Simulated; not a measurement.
(AlN)3(ZnO)1 [0001] superlattice, started as wurtzite: the cell at rest. It takes space group P3m1 (No. 156, trigonal). The conventional cell has a = 3.166 Å, b = 3.166 Å, c = 10.166 Å, α = 90.00°, β = 90.00°, γ = 120.00°. Al has 1 N at 1.86 Å and 3 O at 1.88 Å nearest. Nearest to Al lie 4 N at 1.86 to 1.94 Å. Al has 4 N at 1.87 to 1.94 Å nearest. N has 4 Al at 1.86 to 1.94 Å nearest. Nearest to N lie 4 Al at 1.86 to 1.94 Å. Nearest to N lie 1 Al at 1.87 Å and 3 Zn at 1.87 Å. Farther neighbours and most contacts between anions are not listed. The calculation used DFT PBEsol, scalar-relativistic, plane waves, PAW, with cutoff 420 eV, 15×15×4 k-mesh, Methfessel-Paxton occupations, smearing width 0.2 eV in one of its runs. The space group after relaxation (within 0.01 Å) is P3m1, the lattice constant a is 3.166 Å and the lattice constant b is 3.166 Å. The lattice constant c is 10.166 Å. The volume per atom is 11.0 Å³. It took 4 runs, 66 s in all on 8 threads of Intel Xeon Platinum 8259CL at 2.50GHz (Skylake/Cascade Lake), shared host (the runs of this entry). The largest force component left is 0.63 meV/Å and the pressure is -0.001 GPa, within the tolerances set. The cell now holds 11.03 Å³/atom. The relaxation keeps the symmetry of its start, so it says nothing on stability against lower symmetry. The structure was built from a prototype and need not be the compound's stable phase. The starting cell was built on a prototype and not taken from a measurement, so the phase need not exist.

```
Al N O Zn
1.0
     3.16594    0.00000    0.00000
    -1.58297    2.74178    0.00000
     0.00000    0.00000   10.16630
Al N O Zn
3 3 1 1
Direct
  0.33333 0.66667 0.00521
  0.66667 0.33333 0.25216
  0.33333 0.66667 0.49972
  0.33333 0.66667 0.18789
  0.66667 0.33333 0.43490
  0.33333 0.66667 0.68328
  0.66667 0.33333 0.96356
  0.66667 0.33333 0.72328
```

[Logs are printed without paths, hosts, clocks, repeated set-up lines and the standing remarks that a program may print on its own settings, such as how far it seeks lower states.]

[Hosts, paths, dates, database ids (printed as entryN), source tags and the programs' standing remarks are cut or masked in the printed files.]
